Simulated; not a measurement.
Entries from a set of simulations; values are calculated unless marked as measured.

```
! title: ZrGe2P4 monolayer in a perpendicular field
! method: plane-wave DFT, PBE-D3(BJ), built-in PAW (and 1 further level or step)
! program: unnamed code
! settings of one run: cutoff 420 eV, 18×18×1 k-mesh, smearing width 0.02585 eV, 1 layers, stack ZrGe2P4 monolayer
! cost: 4 runs, 5.4 min in all on 2 threads of Arm Neoverse V2, shared host (the runs of this entry)
! notes: The program’s warnings: xc potential rough in thin density. Semilocal functionals give gaps that are too small, and excitons are not included. Spin-orbit coupling is left out. The outer anions sit over the metal atoms, one of several polytypes of such layers and not the lowest for every compound.
! gap without field: 0.0499 eV
! ionisation energy, upper face: 5.61 eV
! electron affinity, upper face: 5.56 eV
! equivalent conductor thickness, atoms held: 11.7 Å
CELL_PARAMETERS angstrom
3.68106 0.00000 0.00000
-1.84053 3.18789 0.00000
0.00000 0.00000 27.72071
ATOMIC_POSITIONS crystal
P 0.00000 0.00000 0.32467
Ge 0.33333 0.66667 0.36224
P 0.33333 0.66667 0.44580
Zr 0.00000 0.00000 0.50000
P 0.33333 0.66667 0.55420
Ge 0.33333 0.66667 0.63776
P 0.00000 0.00000 0.67533
```

[Logs are printed without paths, hosts, clocks, repeated set-up lines and the standing remarks that a program may print on its own settings, such as how far it seeks lower states.]

[Hosts, paths, dates, database ids (printed as entryN), source tags and the programs' standing remarks are cut or masked in the printed files.]

[Maps of the electrostatic potential energy from the program leave out the sawtooth potential of an applied field or a dipole correction, so their vacuum need not be flat; planar profiles and work functions include it.]
